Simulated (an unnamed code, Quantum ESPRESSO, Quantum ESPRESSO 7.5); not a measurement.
## honeycomb PbTe, layer by layer

Wanted: polarisability and band edges of honeycomb PbTe, layer by layer.

Method: plane-wave DFT, vdW-DF-cx, GBRV ultrasoft pseudopotentials made under PBE (geometry by the unnamed code with PAW datasets; geometry under PBE and PBE-D3(BJ)), in Quantum ESPRESSO 7.5.

## (1) Set-up

The cell holds 2 atoms: 1 Te and 1 Pb. Its edges and angles: a = 4.290 Å, b = 4.290 Å, c = 18.700 Å, α = 90.0°, β = 90.0°, γ = 120.0°. It derives from PbTe. Vacuum lies along c.

Structure file:

```cif
data_structure
_symmetry_space_group_name_H-M 'P 1'
_symmetry_Int_Tables_number 1
_cell_length_a 4.2900
_cell_length_b 4.2900
_cell_length_c 18.7000
_cell_angle_alpha 90.000
_cell_angle_beta 90.000
_cell_angle_gamma 120.000
_cell_volume 298.05
loop_
_atom_site_label
_atom_site_type_symbol
_atom_site_fract_x
_atom_site_fract_y
_atom_site_fract_z
_atom_site_occupancy
Te1 Te 0.66667 0.33333 0.45455 1
Pb2 Pb 0.33333 0.66667 0.54545 1
```

This sheet is a model structure: its symmetry is held, and its stability is not tested here.

## (2) Geometry from the unnamed code, 1 layer

The geometry comes first, from a plane-wave PAW code, so that the later runs on this slab share one structure.

input.yaml reads:

```yaml
crystal:
  lattice:
    - [4.29, 0.0, 0.0]
    - [-2.145, 3.7152489822, 0.0]
    - [0.0, 0.0, 18.7]
  atoms:
    - { symbol: Te, position: [0.6666666667, 0.3333333333, 0.4545454545] }
    - { symbol: Pb, position: [0.3333333333, 0.6666666667, 0.5454545455] }
kpoints:
  mp_grid: { grid: [6, 6, 1] }
hamiltonian:
  xc: pbe
scf:
  occupations: { method: fermi_dirac, width: 0.05 }
  convergence: { dr2_threshold: 1.0e-08 }
efield:
  axis: 3
  dipole_correction: true
  ramp_position: 0.97
  ramp_width: 0.04
relax:
  f_tol: 0.01
  cell: { fix: [c, alpha, beta] }
output:
  write_potential: true
  write_density: true
  volumetric_format: npy
```

The run is started by

```
$ dft run input.yaml --threads 4 --pin off --max-ram 8192MiB --backend cpu --events-out ev --progress --plain --runs-dir out
```

Numbers of over 12 decimals in the logs are rounded to 6 here.

Output:

```text
Warning: relax.cell: scf.convergence.dr2_threshold = 1e-8 eV is looser than the 2e-10 eV advised for a relaxation that steers and ends on the stress (1e-10 eV for each atom of the cell: 2). What an SCF threshold leaves in a stress goes as its square root, and in the free energy as the threshold itself, and one threshold admits the most on a small cell: [figures from the program's tests cut] Set scf.convergence.dr2_threshold to 2e-10 eV or tighter. The threshold is an SCF's pass mark: one that does not reach it within its budget of iterations ends unconverged, or closes short of it on a stop that the run arms, and scf.convergence.dr2_threshold's page says what that costs each kind of run
Engine: dft, aarch64-unknown-linux-gnu
Pseudopotentials: kind: paw
Pseudopotential: Te, paw, valence charge 16, recommended cutoff 420 eV (normal), Te.paw
Pseudopotential: Pb, paw, valence charge 14, recommended cutoff 420 eV (normal), Pb.paw
Functional definition: PBE
  parameter kappa = 0.804
  parameter beta = 0.066725
  exchange = pbe_x(kappa = kappa, mu = beta*pi^2/3)
  correlation = pbe_c(beta = beta)
Crystal: 2 atoms, lattice volume = 298.048 Å³
Basis set: ecut = 420 eV, 5829 PW (Γ), exchange–correlation on 60×60×250 points (8 copies of the dense FFT grid, shifted against one another)
Bands: 19, of which v1, the nominal top of the filled ones, is band 15 counted from 1 (14 counted from 0)
Symmetry: 6 space group operations
Space group: P3m1 (ITA 156), of the structure as read, at distance tolerance 6.7e-5 Å
k-points: 7 of 36 (time reversal used)
Non-local potential: Te, projectors of the file, l = 0: 2, l = 1: 2, l = 2: 2, l = 3: 2
Non-local potential: Pb, projectors of the file, l = 0: 2, l = 1: 2, l = 2: 2, l = 3: 2
PAW form: soft (Blöchl's): semilocal exchange-correlation on the pseudo side does not see the compensation charge
PAW one-centre angular grid: Te, 590 points (default); XC on 64 Gauss nodes
PAW one-centre angular grid: Pb, 590 points (default); XC on 64 Gauss nodes
Initial density: superposition of atomic densities (neutral atoms: chi_scale 0, normalization atom), corrected by the library's trained network
Initial wavefunctions: pseudopotential atomic-orbital guess
Functional: x = pbe(κ = 0.804, μ = 0.219515), c = pbe(β = 0.066725)
SCF iter   1: F=—  HF=-18886.764940 eV  |F-HF|=—  |Δ(HF+E_count)|=         —  Δρ=9.03e-4  dr2=6.73e-3  ethr=1.77e-3  p=0.113 e·Å  D=6.85e-2 V/Å  ΔV_dip=-1.28 eV  dr2_dipole=3.20e-4  V_vac-E_F(+/−)=3.45/4.73 eV  ⟨swp⟩=8.9  Hψ=818  notcnv=0
efield: sawtooth ramp at fractional position 0.9700 (set: `efield.ramp_position`, or a place that a band, a saddle search or an elastic batch's reference lends), width 0.0400; the density the first Hamiltonian is built on has a dipole p = 0.113 e·Å; the dipole correction subtracts the counter field D = 6.85e-2 V/Å, which shifts the + side's vacuum level by -1.28 eV against the − side's; the planar-averaged density in the ramp window peaks in size at 1.3e-6 e/Å³
preconditioner: auto → Resta (q_TF=auto, 1.861 Å⁻¹)  ε∞=1.5  [insulator: Δε(μ)=1.633 eV  Ē_g=13.975 eV  σ=0.050 eV  W_gap=1.00  n_scr=40 (ndim 8)  ℏωp=9.6 eV  f_vac=0.695  D(μ)=0.00/eV (n_scr^D=0)  ε∞_Penn≈1.5  vacuum switching on, ρ_ref=1.4e-2 e/Å³]
SCF iter   2: F=—  HF=-18886.766420 eV  |F-HF|=—  |Δ(HF+E_count)|=   1.48e-3  Δρ=7.21e-4  dr2=1.22e-2  ethr=2.24e-5  p=0.102 e·Å  D=6.19e-2 V/Å  ΔV_dip=-1.16 eV  dr2_dipole=3.30e-3  V_vac-E_F(+/−)=3.51/4.67 eV  ⟨swp⟩=2.7  Hψ=294  notcnv=0
SCF iter   3: F=—  HF=-18886.765411 eV  |F-HF|=—  |Δ(HF+E_count)|=   1.01e-3  Δρ=4.20e-4  dr2=2.96e-3  ethr=2.24e-5  p=0.120 e·Å  D=7.27e-2 V/Å  ΔV_dip=-1.36 eV  dr2_dipole=5.13e-4  V_vac-E_F(+/−)=3.40/4.76 eV  ⟨swp⟩=2.7  Hψ=198  notcnv=0
SCF iter   4: F=—  HF=-18886.765645 eV  |F-HF|=—  |Δ(HF+E_count)|=   2.35e-4  Δρ=1.58e-4  dr2=2.05e-4  ethr=9.86e-6  p=0.117 e·Å  D=7.13e-2 V/Å  ΔV_dip=-1.33 eV  dr2_dipole=1.85e-5  V_vac-E_F(+/−)=3.42/4.76 eV  ⟨swp⟩=2.0  Hψ=169  notcnv=0
SCF iter   5: F=—  HF=-18886.765798 eV  |F-HF|=—  |Δ(HF+E_count)|=   1.53e-4  Δρ=6.31e-5  dr2=1.99e-5  ethr=6.82e-7  p=0.118 e·Å  D=7.15e-2 V/Å  ΔV_dip=-1.34 eV  dr2_dipole=1.46e-6  V_vac-E_F(+/−)=3.43/4.76 eV  ⟨swp⟩=2.0  Hψ=178  notcnv=0
SCF iter   6: F=—  HF=-18886.765811 eV  |F-HF|=—  |Δ(HF+E_count)|=   1.29e-5  Δρ=1.06e-5  dr2=4.63e-7  ethr=6.64e-8  p=0.118 e·Å  D=7.14e-2 V/Å  ΔV_dip=-1.34 eV  dr2_dipole=2.29e-11  V_vac-E_F(+/−)=3.43/4.77 eV  ⟨swp⟩=3.0  Hψ=250  notcnv=0
SCF iter   7: F=—  HF=-18886.765709 eV  |F-HF|=—  |Δ(HF+E_count)|=   1.03e-4  Δρ=2.23e-6  dr2=1.74e-8  ethr=1.54e-9  p=0.118 e·Å  D=7.15e-2 V/Å  ΔV_dip=-1.34 eV  dr2_dipole=7.55e-11  V_vac-E_F(+/−)=3.43/4.77 eV  ⟨swp⟩=2.0  Hψ=238  notcnv=0
SCF iter   8: F=-18886.765709 eV  HF=-18886.765709 eV  |F-HF|=4.18e-10  |Δ(HF+E_count)|=   2.03e-8  Δρ=5.66e-7  dr2=1.22e-9  ethr=3.33e-11  p=0.118 e·Å  D=7.15e-2 V/Å  ΔV_dip=-1.34 eV  dr2_dipole=1.06e-11  V_vac-E_F(+/−)=3.43/4.77 eV  ⟨swp⟩=9.0  Hψ=818  notcnv=0
SCF 1 converged in 8 iterations: F = -18886.765709 eV  dr2 = 1.22e-9
  greatest PAW one-centre occupation: 0.998 electrons in one spin orbital (limit 2), on the Te atom at site 0 (counted from 0), in its partial waves of l = 2
relax step   1: F+E_penalty+E_count = -18886.76570881 eV  Δ(F+E_penalty+E_count) = +0.000e0 eV  max|allowed force component| = 2.840e-2 eV/Å  Δτ_max = 0.0000 Å  P = +0.107 GPa  Ω = 298.048 Å³  fix = [c, alpha, beta]  reactions: c +0.026 GPa  (8 SCF iters, accepted)
Crystal: 2 atoms, lattice volume = 300.864 Å³
Basis set: ecut = 420 eV, 5853 PW (Γ), exchange–correlation on 60×60×250 points (8 copies of the dense FFT grid, shifted against one another)
Initial density: handed on by an earlier stage of this run
Initial wavefunctions: those handed on with the density
iter 1 solved again at ethr=9.18e-7 eV; its pass at ethr=3.10e-3 eV (dr2=2.75e-4 eV) is discarded
SCF iter   1: F=—  HF=-18886.767623 eV  |F-HF|=—  |Δ(HF+E_count)|=         —  Δρ=1.26e-4  dr2=2.45e-4  ethr=9.18e-7  p=0.119 e·Å  D=7.15e-2 V/Å  ΔV_dip=-1.34 eV  dr2_dipole=6.30e-5  V_vac-E_F(+/−)=3.45/4.79 eV  ⟨swp⟩=3.3  Hψ=926  notcnv=0
[...]
SCF iter   4: F=—  HF=-18886.767984 eV  |F-HF|=—  |Δ(HF+E_count)|=   1.89e-5  Δρ=4.66e-5  dr2=5.43e-5  ethr=2.99e-7  p=0.126 e·Å  D=7.44e-2 V/Å  ΔV_dip=-1.39 eV  dr2_dipole=1.28e-5  V_vac-E_F(+/−)=3.51/4.90 eV  ⟨swp⟩=3.0  Hψ=206  notcnv=0
SCF iter   5: F=—  HF=-18886.767980 eV  |F-HF|=—  |Δ(HF+E_count)|=   3.71e-6  Δρ=1.46e-5  dr2=3.53e-6  ethr=1.81e-7  p=0.125 e·Å  D=7.40e-2 V/Å  ΔV_dip=-1.38 eV  dr2_dipole=7.99e-7  V_vac-E_F(+/−)=3.52/4.90 eV  ⟨swp⟩=1.4  Hψ=136  notcnv=0
SCF iter   6: F=—  HF=-18886.767871 eV  |F-HF|=—  |Δ(HF+E_count)|=   1.09e-4  Δρ=3.02e-6  dr2=8.00e-8  ethr=1.18e-8  p=0.125 e·Å  D=7.39e-2 V/Å  ΔV_dip=-1.38 eV  dr2_dipole=1.51e-8  V_vac-E_F(+/−)=3.52/4.90 eV  ⟨swp⟩=1.9  Hψ=142  notcnv=0
SCF iter   7: F=-18886.767871 eV  HF=-18886.767871 eV  |F-HF|=5.60e-10  |Δ(HF+E_count)|=   1.94e-8  Δρ=6.44e-7  dr2=1.17e-9  ethr=3.33e-11  p=0.125 e·Å  D=7.39e-2 V/Å  ΔV_dip=-1.38 eV  dr2_dipole=7.73e-11  V_vac-E_F(+/−)=3.52/4.90 eV  ⟨swp⟩=7.4  Hψ=880  notcnv=0
SCF 3 converged in 7 iterations: F = -18886.767871 eV  dr2 = 1.17e-9
relax step   3: F+E_penalty+E_count = -18886.76787054 eV  Δ(F+E_penalty+E_count) = -3.871e-4 eV  max|allowed force component| = 6.329e-2 eV/Å  Δτ_max = 0.0147 Å  P = +0.028 GPa  Ω = 305.895 Å³  energy of the carried Pulay correction = -2.405e-4 eV  fix = [c, alpha, beta]  reactions: c +0.055 GPa  (7 SCF iters, accepted)
[...]
relax step   4: F+E_penalty+E_count = -18886.76827609 eV  Δ(F+E_penalty+E_count) = -4.055e-4 eV  max|allowed force component| = 8.006e-3 eV/Å  Δτ_max = 0.0071 Å  P = -0.008 GPa  Ω = 305.017 Å³  energy of the carried Pulay correction = -2.140e-4 eV  fix = [c, alpha, beta]  reactions: c -0.007 GPa  (6 SCF iters, accepted)
Initial wavefunctions: pseudopotential atomic-orbital guess (no wavefunctions were taken with the density)
iter 1 solved again at ethr=5.07e-7 eV; its pass at ethr=3.10e-3 eV (dr2=1.52e-4 eV) is discarded
SCF iter   1: F=—  HF=-18886.766657 eV  |F-HF|=—  |Δ(HF+E_count)|=         —  Δρ=7.43e-5  dr2=5.06e-7  ethr=5.07e-7  p=0.125 e·Å  D=7.41e-2 V/Å  ΔV_dip=-1.39 eV  dr2_dipole=2.39e-9  V_vac-E_F(+/−)=3.49/4.88 eV  ⟨swp⟩=3.7  Hψ=1170  notcnv=0
efield: sawtooth ramp at fractional position 0.9700 (set: `efield.ramp_position`, or a place that a band, a saddle search or an elastic batch's reference lends), width 0.0400; the density the first Hamiltonian is built on has a dipole p = 0.125 e·Å; the dipole correction subtracts the counter field D = 7.41e-2 V/Å, which shifts the + side's vacuum level by -1.39 eV against the − side's; the planar-averaged density in the ramp window peaks in size at 8.4e-7 e/Å³
preconditioner: auto → Resta (q_TF=auto, 1.854 Å⁻¹)  ε∞=1.5  [insulator: Δε(μ)=1.606 eV  Ē_g=13.879 eV  σ=0.050 eV  W_gap=1.00  n_scr=40 (ndim 8)  ℏωp=9.5 eV  f_vac=0.696  D(μ)=0.00/eV (n_scr^D=0)  ε∞_Penn≈1.5  vacuum switching on, ρ_ref=1.4e-2 e/Å³]
SCF iter   2: F=—  HF=-18886.767879 eV  |F-HF|=—  |Δ(HF+E_count)|=   1.22e-3  Δρ=3.72e-5  dr2=1.45e-7  ethr=1.69e-9  p=0.125 e·Å  D=7.41e-2 V/Å  ΔV_dip=-1.39 eV  dr2_dipole=5.72e-9  V_vac-E_F(+/−)=3.49/4.88 eV  ⟨swp⟩=3.0  Hψ=280  notcnv=0
SCF iter   3: F=—  HF=-18886.768437 eV  |F-HF|=—  |Δ(HF+E_count)|=   5.58e-4  Δρ=9.84e-6  dr2=3.69e-7  ethr=4.84e-10  p=0.125 e·Å  D=7.41e-2 V/Å  ΔV_dip=-1.39 eV  dr2_dipole=8.10e-8  V_vac-E_F(+/−)=3.49/4.88 eV  ⟨swp⟩=3.3  Hψ=217  notcnv=0  recentre
SCF iter   4: F=—  HF=-18886.768474 eV  |F-HF|=—  |Δ(HF+E_count)|=   3.73e-5  Δρ=5.76e-6  dr2=6.45e-8  ethr=4.84e-10  p=0.125 e·Å  D=7.41e-2 V/Å  ΔV_dip=-1.39 eV  dr2_dipole=1.79e-8  V_vac-E_F(+/−)=3.49/4.87 eV  ⟨swp⟩=2.7  Hψ=190  notcnv=0
SCF iter   5: F=-18886.768505 eV  HF=-18886.768504 eV  |F-HF|=9.40e-7  |Δ(HF+E_count)|=   2.95e-5  Δρ=6.98e-7  dr2=8.55e-10  ethr=3.33e-11  p=0.125 e·Å  D=7.41e-2 V/Å  ΔV_dip=-1.39 eV  dr2_dipole=3.94e-11  V_vac-E_F(+/−)=3.49/4.87 eV  ⟨swp⟩=11.1  Hψ=941  notcnv=0
SCF 5 converged in 5 iterations: F = -18886.768505 eV  dr2 = 8.55e-10
relax step   5: F+E_penalty+E_count = -18886.76850462 eV  Δ(F+E_penalty+E_count) = -2.285e-4 eV  max|allowed force component| = 8.080e-3 eV/Å  Δτ_max = 0.0000 Å  P = -0.008 GPa  Ω = 305.017 Å³  fix = [c, alpha, beta]  reactions: c -0.007 GPa  stress off target by 8.79e-3 GPa on what of the cell is left free  SCF on the basis re-selected at this cell (its energy is not comparable with the rows above)  (5 SCF iters)
basis re-selected at this cell: Δ(F+E_penalty+E_count) = -2.285e-4 eV, ΔP = -0.000 GPa vs the last step (what re-selecting the basis moved, of the pressure what is left beyond the Pulay correction that the steps carried, after the strain that the cell walked since its last selection, with what the two solves' SCF thresholds leave and, on support functions, any second-order correction that the steps lacked; it is no m [...]
WARN: The output density's exchange-correlation potential varies sharply where the density is thin. Do not read a vacuum level from v_tot or v_xc, or from such a field of the output density. On a cell that repeats whose density bears no net charge and no dipole along the vacuum's axis use v_es (v_loc + v_h of the components); under efield.dipole_correction with no amplitude use v_es + v_field, which holds any externa [...]
SCF converged after 5 iterations
Free energy (F): -18886.768505 eV
Harris-Foulkes:  -18886.768504 eV  (|F-HF|=9.40e-7)
Internal energy: -18886.768505 eV  (E = F + TS)
E sigma→0 (E₀):  -18886.768505 eV
Entropy (-TS):   -0.000000 eV (-0.000 meV/atom)
Fermi energy:    -1.271768 eV
Dipole field:    D = 0.074106 V/Å  (p = 0.124915 e·Å, saw-weighted, corrected)
Work function:   Φ+ = 3.4890 eV   Φ− = 4.8747 eV
Levels:          The Fermi level and band energies are counted from a zero that moves with the ramp; work functions are not
--- Per-component energies (eV) ---
  E_band       = -622.261463
  E_kinetic    = 468.005805
  E_local      = -12983.058692  (includes V_loc(G=0)·N_el)
  E_nonlocal   = 39.595558
  E_hartree    = 6401.697505
  E_xc         = -343.890445
  E_vxc        = -234.884997  (∫ρ·V_xc dr)
  E_paw        = -15068.088539  (= ΣΔE_a)
  E_vpaw       = -715.033759  (= ΣTr[D̂ρ^β])
  E_aug_tail   = -0.000147  (compensation charges beyond the density's cutoff)
  E_efield     = 0.004628  (sawtooth field / dipole correction)
  E_vefield    = -0.281811  (∫n·V_field dr)
  E_ewald      = 2598.965821
  E_smearing   = -0.000000  (= −TS)
  E_closure    = 0.000000  (closes the sum)
  Σ components = -18886.768505   (vs F -18886.768505, Δ=0.00e0)
--- Forces (eV/Å), atoms counted from 1 ---
  atom   1  Te     0.00000000    -0.00000000     0.00807675
  atom   2  Pb     0.00000000     0.00000000    -0.00808410
  max |Σ_I F_I| component: 7.36e-6 eV/Å
--- Stress (GPa, compression-positive) ---
       -0.008791      -0.000000       0.000000
       -0.000000      -0.008791      -0.000000
        0.000000       0.000000      -0.007193
  P = ⅓ Tr σ = -0.0083 GPa (-0.083 kbar)
--- Band table (eV; the first three rows and the last of 7) ---
  k-point 0: bands = [... 11 lower, -8.5782, -2.3340, -2.0962, -2.0962, -0.4887, 1.5726, 1.5726, 2.0663]
  k-point 1: bands = [... 11 lower, -8.6534, -3.3302, -2.4267, -2.2498, -0.0059, 1.3236, 1.8220, 2.4179]
  k-point 2: bands = [... 11 lower, -9.0402, -4.2681, -2.9422, -2.6303, -0.2113, 1.4233, 1.9865, 3.1094]
  k-point 6: bands = [... 11 lower, -9.5697, -4.6182, -3.5822, -3.1928, 0.1485, 1.5583, 1.9249, 4.6914]
--- Relaxed structure (4 steps of the walk, 4 accepted, 1 SCFs on fresh bases) ---
  F+E_penalty+E_count = -18886.76850462 eV   max|allowed force component| = 8.080e-3 eV/Å   (the final SCF, on the basis selected at the relaxed cell)
  cell:  # Å, volume = 305.0165 Å³
    - [4.339859, 0, 0]
    - [-2.169929, 3.758428, 0]
    - [0, 0, 18.7]
  atoms:
    - { symbol: Te, position: [0.666667, 0.333333, 0.455020] }
    - { symbol: Pb, position: [0.333333, 0.666667, 0.544980] }
```

Elapsed: 4.6 s, on 4 threads of Arm Neoverse V2, shared host; peak memory 0.53 GiB; 16 s of CPU time.

Step by step:

| step | energy less that of the first step (eV) | largest force component (eV/Å) | pressure (GPa) | volume (Å³) |
| --- | --- | --- | --- | --- |
| 1 | 0.0000 | 0.0284 | 0.11 | 298.05 |
| 2 | -0.0018 | 0.0166 | 0.04 | 300.86 |
| 3 | -0.0022 | 0.0633 | 0.03 | 305.90 |
| 4 | -0.0026 | 0.0080 | -0.01 | 305.02 |
| 5* | -0.0028 | 0.0081 | -0.01 | 305.02 |

Relaxation steps marked * repeat the geometry before them on a plane-wave basis chosen anew for their cell, so energy and pressure can jump there.

Forces are held to the 6 operations that the run works with; a distortion that breaks them can't arise in this run.

| cell as run | before | after | change |
| --- | --- | --- | --- |
| a (Å) | 4.290 | 4.340 | +1.2 % |
| b (Å) | 4.290 | 4.340 | +1.2 % |

Final coordinates:

```xyz
2
Lattice="4.3399 0.0000 0.0000 -2.1699 3.7584 0.0000 0.0000 0.0000 18.7000" Properties=species:S:1:pos:R:3
Te    2.1699    1.2528    8.5089
Pb    0.0000    2.5056   10.1911
```

Read from the output:

* free energy: -18886.7685 eV
* Fermi energy: -1.272 eV
* gap by band count: 1.608 eV
* symmetry operations: 6
* dipole along the normal: 0.1249 e·Å
* vacuum level at the upper face over a Fermi level inside the gap: 3.489 eV
* vacuum level at the lower face over a Fermi level inside the gap: 4.875 eV

[end of part 1 of 9]

[Logs are printed without paths, hosts, clocks, repeated set-up lines and the standing remarks that a program may print on its own settings, such as how far it seeks lower states.]

[Hosts, paths, dates, database ids (printed as entryN), source tags and the programs' standing remarks are cut or masked in the printed files.]

[Maps of the electrostatic potential energy from the unnamed code leave out the sawtooth potential of an applied field or a dipole correction, so their vacuum need not be flat; planar profiles and work functions include it.]
